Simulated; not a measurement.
# Stack of 1T-PtSeTe under silicene, unshifted in a perpendicular field

Wanted: the out-of-plane response of the stack of 1T-PtSeTe under silicene, unshifted. A positive field points along +c.

Method: plane-wave DFT, PBE-D3(BJ), built-in PAW, in the first sound run; inputs show where later runs differ.

## 1. The structure

The cell holds 5 atoms: 1 Te, 1 Pt, 1 Se and 2 Si. Cell: a = 3.877 Å, b = 3.877 Å, c = 23.832 Å, α = 90.0°, β = 90.0°, γ = 120.0°. Regions: layer 1: 1T-PtSeTe, 3 atoms (1 Te, 1 Pt and 1 Se); layer 2: silicene, 2 atoms (2 Si). Vacuum lies along c.

## 2. Relaxing the slab

The starting cell is a guess, so the in-plane lattice and the atoms are relaxed first, with the slab cut off from its images along the normal. The program lengthens the vector along the normal by itself, so c and the volume that it reports differ from the typed ones.

The input, input.yaml:

```yaml
crystal:
  lattice:
    - [3.8775, 0.0, 0.0]
    - [-1.93875, 3.3580135032, 0.0]
    - [0.0, 0.0, 23.8323254811]
  atoms:
    - { symbol: Te, position: [0.6666666667, 0.3333333333, 0.377638347] }
    - { symbol: Pt, position: [0.0, 0.0, 0.4347761707] }
    - { symbol: Se, position: [0.3333333333, 0.6666666667, 0.4755022958] }
    - { symbol: Si, position: [0.6666666667, 0.3333333333, 0.6034797356] }
    - { symbol: Si, position: [0.3333333333, 0.6666666667, 0.622361653] }
  periodic: [true, true, false]
kpoints:
  mp_grid: { grid: [12, 12, 1] }
hamiltonian:
  xc: pbe
  dispersion: d3bj
scf:
  occupations: { method: fermi_dirac, width: 0.05 }
  convergence: { dr2_threshold: 1.0e-09 }
relax:
  f_tol: 0.004
  max_steps: 90
  cell: {}
output:
  write_potential: true
  write_density: true
  volumetric_format: npy
```

Command:

```
$ dft run input.yaml --threads 4 --pin off --max-ram 6144MiB --backend cpu --events-out ev --progress --plain --runs-dir out
```

Numbers of over 12 decimals in the logs are rounded to 6 here.

Log:

```text
Warning: crystal.periodic: the lattice vector that does not repeat stood 0.000° off the slab's normal, 23.832 Å along it as the deck builds it. The run solves the slab on a vector along the normal, 35.465 Å long, with every atom where it was (on the deck's vector they left 18.00 Å outside them, and the widest stretch free of ions among them is 3.05 Å). A fractional position that the run reports is one of the run's ce [...]
Warning: relax.cell: scf.convergence.dr2_threshold = 1e-9 eV is looser than the 1.99471376796e-10 eV advised for a relaxation that steers and ends on the stress (1e-10 eV for each atom of the cell: 5, times the square of relax.cell.stress_2d_tol = 0.05 N/m over 15.8 Å (the atoms' height at the walk's start and 5 Å past either face), 3.158e-2 GPa, over a crystal's default 0.05). What an SCF threshold leaves in a stress goes as its square root, and in the free energy as the threshold itself, and one threshold admits the most on a small cell: [figures from the program's tests cut] Set scf.convergence.dr2_threshold to 1.99471376796e-10 eV or tighter. [rest of the remark cut]
crystal.periodic: the lattice vector that does not repeat stood 0.000° off the slab's normal, 23.832 Å along it as the deck builds it. The run solves the slab on a vector along the normal, 35.465 Å long, with every atom where it was (on the deck's vector they left 18.00 Å outside them, and the widest stretch free of ions among them is 3.05 Å). A fractional position that the run reports is one of the run's cell, which [...]
Engine: dft, aarch64-unknown-linux-gnu
Pseudopotentials: kind: paw
Pseudopotential: Te, paw, valence charge 16, recommended cutoff 420 eV (normal), Te.paw
Pseudopotential: Pt, paw, valence charge 18, recommended cutoff 420 eV (normal), Pt.paw
Pseudopotential: Se, paw, valence charge 16, recommended cutoff 420 eV (normal), Se.paw
Pseudopotential: Si, paw, valence charge 4, recommended cutoff 420 eV (normal), Si.paw
Functional definition: PBE
  parameter kappa = 0.804
  parameter beta = 0.066725
  exchange = pbe_x(kappa = kappa, mu = beta*pi^2/3)
  correlation = pbe_c(beta = beta)
Crystal: 5 atoms, lattice volume = 461.774 Å³
Basis set: ecut = 420 eV, 9143 PW (Γ), exchange–correlation on 54×54×480 points (8 copies of the dense FFT grid, shifted against one another)
Bands: 35, of which v1, the nominal top of the filled ones, is band 29 counted from 1 (28 counted from 0)
Symmetry: 6 space group operations
Space group: P3m1 (ITA 156), of the structure as read, at distance tolerance 7.7e-5 Å
k-points: 19 of 144 (time reversal used)
Non-local potential: Te, projectors of the file, l = 0: 2, l = 1: 2, l = 2: 2, l = 3: 2
Non-local potential: Pt, projectors of the file, l = 0: 3, l = 1: 2, l = 2: 2, l = 3: 1
Non-local potential: Se, projectors of the file, l = 0: 2, l = 1: 2, l = 2: 3, l = 3: 1
Non-local potential: Si, projectors of the file, l = 0: 2, l = 1: 2, l = 2: 2
PAW form: soft (Blöchl's): semilocal exchange-correlation on the pseudo side does not see the compensation charge
PAW one-centre angular grid: Te, 590 points (default); XC on 64 Gauss nodes
PAW one-centre angular grid: Pt, 590 points (default); XC on 64 Gauss nodes
PAW one-centre angular grid: Se, 590 points (default); XC on 64 Gauss nodes
PAW one-centre angular grid: Si, 110 points (default); XC on 64 Gauss nodes
Initial density: superposition of atomic densities (neutral atoms: chi_scale 0, normalization atom), corrected by the library's trained network
Initial wavefunctions: pseudopotential atomic-orbital guess
Functional: x = pbe(κ = 0.804, μ = 0.219515), c = pbe(β = 0.066725)
SCF iter   1: F=—  HF=-26244.620267 eV  |F-HF|=—  |Δ(HF+E_count)|=         —  Δρ=1.95e-3  dr2=8.06e-2  ethr=1.77e-3  ⟨swp⟩=15.1  Hψ=4709  notcnv=0
preconditioner: auto → LDOS  [insulator: Δε(μ)=0.427 eV  Ē_g=8.167 eV  σ=0.050 eV  W_gap=0.70  n_scr=50 (ndim 8)  ℏωp=9.5 eV  f_vac=0.721  D(μ)=0.48/eV (n_scr^D=4)  ε∞_Penn≈2.3  β→1.0]
SCF iter   2: F=—  HF=-26244.639118 eV  |F-HF|=—  |Δ(HF+E_count)|=   1.89e-2  Δρ=2.29e-3  dr2=1.59e-1  ethr=1.39e-4  ⟨swp⟩=4.5  Hψ=1759  notcnv=0  defer=11
SCF iter   3: F=—  HF=-26244.619689 eV  |F-HF|=—  |Δ(HF+E_count)|=   1.94e-2  Δρ=9.22e-4  dr2=3.87e-2  ethr=1.39e-4  ⟨swp⟩=4.3  Hψ=1352  notcnv=0  defer=11
SCF iter   4: F=—  HF=-26244.615050 eV  |F-HF|=—  |Δ(HF+E_count)|=   4.64e-3  Δρ=2.32e-4  dr2=1.00e-3  ethr=6.67e-5  ⟨swp⟩=2.6  Hψ=964  notcnv=0  defer=11
SCF iter   5: F=—  HF=-26244.615027 eV  |F-HF|=—  |Δ(HF+E_count)|=   2.31e-5  Δρ=8.13e-5  dr2=6.87e-5  ethr=1.72e-6  ⟨swp⟩=3.3  Hψ=1279  notcnv=0  defer=11
SCF iter   6: F=—  HF=-26244.614999 eV  |F-HF|=—  |Δ(HF+E_count)|=   2.85e-5  Δρ=2.75e-5  dr2=1.55e-5  ethr=1.18e-7  ⟨swp⟩=2.9  Hψ=1248  notcnv=0  defer=11
SCF iter   7: F=—  HF=-26244.615001 eV  |F-HF|=—  |Δ(HF+E_count)|=   1.99e-6  Δρ=1.27e-5  dr2=9.91e-7  ethr=2.67e-8  ⟨swp⟩=3.4  Hψ=1298  notcnv=0  defer=11
SCF iter   8: F=—  HF=-26244.615073 eV  |F-HF|=—  |Δ(HF+E_count)|=   7.26e-5  Δρ=5.13e-6  dr2=2.08e-7  ethr=1.71e-9  ⟨swp⟩=3.2  Hψ=1253  notcnv=0  defer=11
SCF iter   9: F=—  HF=-26244.615073 eV  |F-HF|=—  |Δ(HF+E_count)|=   1.25e-7  Δρ=1.89e-6  dr2=2.10e-8  ethr=3.59e-10  ⟨swp⟩=3.0  Hψ=1196  notcnv=0  defer=11
SCF iter  10: F=-26244.615073 eV  HF=-26244.615073 eV  |F-HF|=9.92e-9  |Δ(HF+E_count)|=   3.24e-8  Δρ=5.18e-7  dr2=7.77e-10  ethr=1.72e-12  ⟨swp⟩=10.7  Hψ=5963  notcnv=0
SCF 1 converged in 10 iterations: F = -26244.615073 eV  dr2 = 7.77e-10
  greatest PAW one-centre occupation: 1.000 electrons in one spin orbital (limit 2), on the Pt atom at site 1 (counted from 0), in its partial waves of l = 0
relax step   1: F+E_penalty+E_count = -26244.61507335 eV  Δ(F+E_penalty+E_count) = +0.000e0 eV  max|allowed force component| = 3.024e0 eV/Å  Δτ_max = 0.0000 Å  P = +5.445 N/m  Ω = 461.774 Å³  fix = [c, alpha, beta]  reactions: c +0.000 N/m  (10 SCF iters, accepted)
Crystal: 5 atoms, lattice volume = 464.366 Å³
Basis set: ecut = 420 eV, 9203 PW (Γ), exchange–correlation on 54×54×480 points (8 copies of the dense FFT grid, shifted against one another)
Initial density: handed on by an earlier stage of this run
Initial wavefunctions: those handed on with the density
iter 1 solved again at ethr=4.47e-4 eV; its pass at ethr=3.10e-3 eV (dr2=2.59e-1 eV) is discarded
SCF iter   1: F=—  HF=-26245.102314 eV  |F-HF|=—  |Δ(HF+E_count)|=         —  Δρ=5.02e-3  dr2=2.64e-1  ethr=4.47e-4  ⟨swp⟩=2.1  Hψ=4293  notcnv=0
[...]
SCF iter   8: F=—  HF=-26245.097417 eV  |F-HF|=—  |Δ(HF+E_count)|=   6.59e-5  Δρ=4.12e-6  dr2=1.35e-7  ethr=6.16e-10  ⟨swp⟩=3.8  Hψ=1459  notcnv=0  defer=4
SCF iter   9: F=—  HF=-26245.097417 eV  |F-HF|=—  |Δ(HF+E_count)|=   8.64e-9  Δρ=1.35e-6  dr2=9.84e-9  ethr=2.33e-10  ⟨swp⟩=2.7  Hψ=974  notcnv=0  defer=4
SCF iter  10: F=—  HF=-26245.097417 eV  |F-HF|=—  |Δ(HF+E_count)|=   1.09e-8  Δρ=4.32e-7  dr2=1.49e-9  ethr=1.70e-11  ⟨swp⟩=3.0  Hψ=1447  notcnv=0  defer=4
SCF iter  11: F=-26245.097417 eV  HF=-26245.097417 eV  |F-HF|=8.69e-10  |Δ(HF+E_count)|=   1.03e-9  Δρ=1.63e-7  dr2=7.84e-11  ethr=1.72e-12  ⟨swp⟩=11.4  Hψ=4793  notcnv=0
SCF 3 converged in 11 iterations: F = -26245.097417 eV  dr2 = 7.84e-11
relax step   3: F+E_penalty+E_count = -26245.09741704 eV  Δ(F+E_penalty+E_count) = -1.546e-2 eV  max|allowed force component| = 1.257e-1 eV/Å  Δτ_max = 0.0812 Å  P = -0.642 N/m  Ω = 459.845 Å³  energy of the carried Pulay correction = +9.855e-5 eV  fix = [c, alpha, beta]  reactions: c -0.000 N/m  (11 SCF iters, accepted)
[...]
relax step   4: F+E_penalty+E_count = -26245.10128998 eV  Δ(F+E_penalty+E_count) = -3.873e-3 eV  max|allowed force component| = 5.485e-2 eV/Å  Δτ_max = 0.0383 Å  P = +0.025 N/m  Ω = 455.422 Å³  energy of the carried Pulay correction = +3.260e-4 eV  fix = [c, alpha, beta]  reactions: c +0.000 N/m  (9 SCF iters, accepted)
[...]
relax step   5: F+E_penalty+E_count = -26245.10119071 eV  Δ(F+E_penalty+E_count) = +9.926e-5 eV  max|allowed force component| = 1.445e-2 eV/Å  Δτ_max = 0.0620 Å  P = -0.063 N/m  Ω = 454.920 Å³  energy of the carried Pulay correction = +3.520e-4 eV  fix = [c, alpha, beta]  (11 SCF iters, rejected (line search))
[...]
relax step   6: F+E_penalty+E_count = -26245.10185346 eV  Δ(F+E_penalty+E_count) = -5.635e-4 eV  max|allowed force component| = 5.371e-3 eV/Å  Δτ_max = 0.0259 Å  P = +0.019 N/m  Ω = 455.214 Å³  energy of the carried Pulay correction = +3.368e-4 eV  fix = [c, alpha, beta]  reactions: c +0.000 N/m  (10 SCF iters, accepted)
[...]
relax step   7: F+E_penalty+E_count = -26245.10185575 eV  Δ(F+E_penalty+E_count) = -2.286e-6 eV  max|allowed force component| = 2.101e-3 eV/Å  Δτ_max = 0.0011 Å  P = +0.010 N/m  Ω = 455.231 Å³  energy of the carried Pulay correction = +3.359e-4 eV  fix = [c, alpha, beta]  reactions: c +0.000 N/m  (7 SCF iters, accepted)
Initial wavefunctions: pseudopotential atomic-orbital guess (no wavefunctions were taken with the density)
iter 1 solved again at ethr=1.00e-6 eV; its pass at ethr=3.10e-3 eV (dr2=5.81e-4 eV) is discarded
SCF iter   1: F=—  HF=-26245.101475 eV  |F-HF|=—  |Δ(HF+E_count)|=         —  Δρ=1.04e-5  dr2=9.88e-8  ethr=1.00e-6  ⟨swp⟩=4.8  Hψ=6866  notcnv=0
eigensolver tolerance schedule: the retry pair's looser diagonalisation over-reported the residual by 5878.45 of it (diagonalisation noise at an unbounded share of the residual, at the tolerance the schedule requests for it); recorded, not acted on — ethr = c·dr2/N_el stays at c = 1.0e-1
SCF iter   2: F=—  HF=-26245.101552 eV  |F-HF|=—  |Δ(HF+E_count)|=   7.69e-5  Δρ=4.39e-6  dr2=1.09e-7  ethr=1.70e-10  ⟨swp⟩=5.7  Hψ=2324  notcnv=0
SCF iter   3: F=—  HF=-26245.101552 eV  |F-HF|=—  |Δ(HF+E_count)|=   3.28e-8  Δρ=1.97e-6  dr2=6.22e-8  ethr=1.70e-10  ⟨swp⟩=2.6  Hψ=1289  notcnv=0
SCF iter   4: F=—  HF=-26245.101552 eV  |F-HF|=—  |Δ(HF+E_count)|=   2.62e-9  Δρ=9.59e-7  dr2=4.21e-8  ethr=1.07e-10  ⟨swp⟩=2.8  Hψ=1063  notcnv=0
SCF iter   5: F=—  HF=-26245.101552 eV  |F-HF|=—  |Δ(HF+E_count)|=   2.06e-9  Δρ=5.27e-7  dr2=5.57e-9  ethr=7.26e-11  ⟨swp⟩=1.8  Hψ=849  notcnv=0
SCF iter   6: F=-26245.101552 eV  HF=-26245.101552 eV  |F-HF|=1.38e-10  |Δ(HF+E_count)|=  1.96e-10  Δρ=1.54e-7  dr2=8.34e-10  ethr=1.72e-12  ⟨swp⟩=13.8  Hψ=5569  notcnv=0
SCF 8 converged in 6 iterations: F = -26245.101552 eV  dr2 = 8.34e-10
relax step   8: F+E_penalty+E_count = -26245.10155221 eV  Δ(F+E_penalty+E_count) = +3.035e-4 eV  max|allowed force component| = 2.157e-3 eV/Å  Δτ_max = 0.0000 Å  P = +0.007 N/m  Ω = 455.231 Å³  fix = [c, alpha, beta]  reactions: c +0.000 N/m  stress off target by 7.48e-3 N/m on what of the cell is left free  SCF on the basis re-selected at this cell (its energy is not comparable with the rows above)  (6 SCF iters)
basis re-selected at this cell: Δ(F+E_penalty+E_count) = +3.035e-4 eV, ΔP = -0.003 N/m vs the last step (what re-selecting the basis moved, of the pressure what is left beyond the Pulay correction that the steps carried, after the strain that the cell walked since its last selection, with what the two solves' SCF thresholds leave and, on support functions, any second-order correction that the steps lacked; it is no m [...]
WARN: The output density's exchange-correlation potential varies sharply where the density is thin. Do not read a vacuum level from v_tot or v_xc, or from such a field of the output density. On a cell that repeats whose density bears no net charge and no dipole along the vacuum's axis use v_es (v_loc + v_h of the components); under efield.dipole_correction with no amplitude use v_es + v_field, which holds any externa [...]
SCF converged after 6 iterations
Free energy (F): -26245.101552 eV
Harris-Foulkes:  -26245.101552 eV  (|F-HF|=1.38e-10)
Internal energy: -26245.097893 eV  (E = F + TS)
E sigma→0 (E₀):  -26245.099723 eV
Entropy (-TS):   -0.003659 eV (-0.732 meV/atom)
Fermi energy:    -4.670723 eV
--- Per-component energies (eV) ---
  E_band       = -1783.676877
  E_kinetic    = 1014.999229
  E_local      = -165645.028312  (includes V_loc(G=0)·N_el)
  E_nonlocal   = -653.553732
  E_hartree    = 82276.368253
  E_xc         = -599.270520
  E_vxc        = -596.654606  (∫ρ·V_xc dr)
  E_paw        = -17053.901518  (= ΣΔE_a)
  E_vpaw       = -456.176185  (= ΣTr[D̂ρ^β])
  E_aug_tail   = -0.000581  (compensation charges beyond the density's cutoff)
  E_ewald      = 74417.001806
  E_disp       = -1.712518  (pairwise vdW)
  E_smearing   = -0.003659  (= −TS)
  E_closure    = 0.000000  (closes the sum)
  Σ components = -26245.101552   (vs F -26245.101552, Δ=0.00e0)
--- Forces (eV/Å), atoms counted from 1 ---
  atom   1  Te     0.00000000     0.00000000    -0.00056990
  atom   2  Pt    -0.00000000    -0.00000000    -0.00141215
  atom   3  Se    -0.00000000     0.00000000     0.00215714
  atom   4  Si    -0.00000000     0.00000000    -0.00123337
  atom   5  Si     0.00000000    -0.00000000     0.00106112
  max |Σ_I F_I| component: 2.84e-6 eV/Å
--- 2D stress c σ (N/m, compression-positive) ---
        0.007484      -0.000000       0.000000
       -0.000000       0.007484       0.000000
        0.000000       0.000000       0.000000
  P = ½ c Tr σ = 0.0075 N/m
--- Band table (eV; the first three rows and the last of 19) ---
  k-point 0: bands = [... 25 lower, -5.7479, -5.2529, -4.9409, -4.9409, -2.5837, -2.2273, -2.2273, -1.6278, ... 2 higher]
  k-point 1: bands = [... 25 lower, -5.8932, -5.3244, -4.9709, -4.9340, -2.7967, -2.3518, -2.1944, -1.5293, ... 2 higher]
  k-point 2: bands = [... 25 lower, -6.2276, -5.5494, -5.1201, -4.8457, -3.6555, -2.5726, -2.3956, -1.4329, ... 2 higher]
  k-point 18: bands = [... 25 lower, -7.2789, -6.3949, -6.3498, -4.8209, -4.6509, -3.6454, -2.8759, -0.9091, ... 2 higher]
  the weakly bound empty levels are not read free of the cell's end (no_gap_told)
--- Relaxed structure (7 steps of the walk, 6 accepted, 1 SCFs on fresh bases) ---
  F+E_penalty+E_count = -26245.10155221 eV   max|allowed force component| = 2.157e-3 eV/Å   (the final SCF, on the basis selected at the relaxed cell)
  cell:  # Å, volume = 455.2309 Å³
    - [3.849929, 0.0, 0]
    - [-1.924964, 3.334136, 0]
    - [0, 0, 35.464651]
  atoms:
    - { symbol: Te, position: [0.666667, 0.333333, 0.247302] }
    - { symbol: Pt, position: [-5.072424772554725e-18, 0, 0.287845] }
    - { symbol: Se, position: [0.333333, 0.666667, 0.324244] }
    - { symbol: Si, position: [0.666667, 0.333333, 0.407732] }
    - { symbol: Si, position: [0.333333, 0.666667, 0.422128] }
```

Elapsed: 1.7 min, on 4 threads of Arm Neoverse V1, shared host; peak memory 0.93 GiB.

Step by step:

```csv
step,energy less that of the first step (eV),largest force component (eV/Å),volume (Å³)
1,0.0000,3.0237,461.77
2,-0.4669,0.3185,464.37
3,-0.4823,0.1257,459.85
4,-0.4862,0.0549,455.42
5,-0.4861,0.0145,454.92
6,-0.4868,0.0054,455.21
7,-0.4868,0.0021,455.23
8*,-0.4865,0.0022,455.23
```

Relaxation steps marked * repeat the geometry before them on a plane-wave basis chosen anew for their cell, so energy and pressure can jump there. Relaxation step 5 was tried and not accepted.

The run keeps the 6 symmetry operations that it works with, so distortions that break them were not tested.

| cell as run | before | after | change |
| --- | --- | --- | --- |
| a (Å) | 3.877 | 3.850 | -0.7 % |
| b (Å) | 3.877 | 3.850 | -0.7 % |

The atoms that moved most (Å, along periodic axes as changes of fractional coordinates times the final cell, across vacuum about the mean position):

```csv
atom,dx,dy,dz,length
Te1,0.000,0.000,-0.230,0.230
Se3,0.000,0.000,0.167,0.167
Pt2,0.000,0.000,-0.153,0.153
Si5,0.000,0.000,0.138,0.138
Si4,0.000,0.000,0.078,0.078
```

Final coordinates:

```xyz
5
Lattice="3.8499 0.0000 0.0000 -1.9250 3.3341 0.0000 0.0000 0.0000 35.4647" Properties=species:S:1:pos:R:3
Te    1.9250    1.1114    8.7705
Pt    0.0000    0.0000   10.2083
Se    0.0000    2.2228   11.4992
Si    1.9250    1.1114   14.4601
Si    0.0000    2.2228   14.9706
```

Numbers from this step:

```
energy at zero smearing : -26245.0997 eV
```

The lattice constant a goes from 3.877 to 3.850 Å.

[end of part 1 of 4]

[Logs are printed without paths, hosts, clocks, repeated set-up lines and the standing remarks that a program may print on its own settings, such as how far it seeks lower states.]

[Hosts, paths, dates, database ids (printed as entryN), source tags and the programs' standing remarks are cut or masked in the printed files.]

[Maps of the electrostatic potential energy from the program leave out the sawtooth potential of an applied field or a dipole correction, so their vacuum need not be flat; planar profiles and work functions include it.]
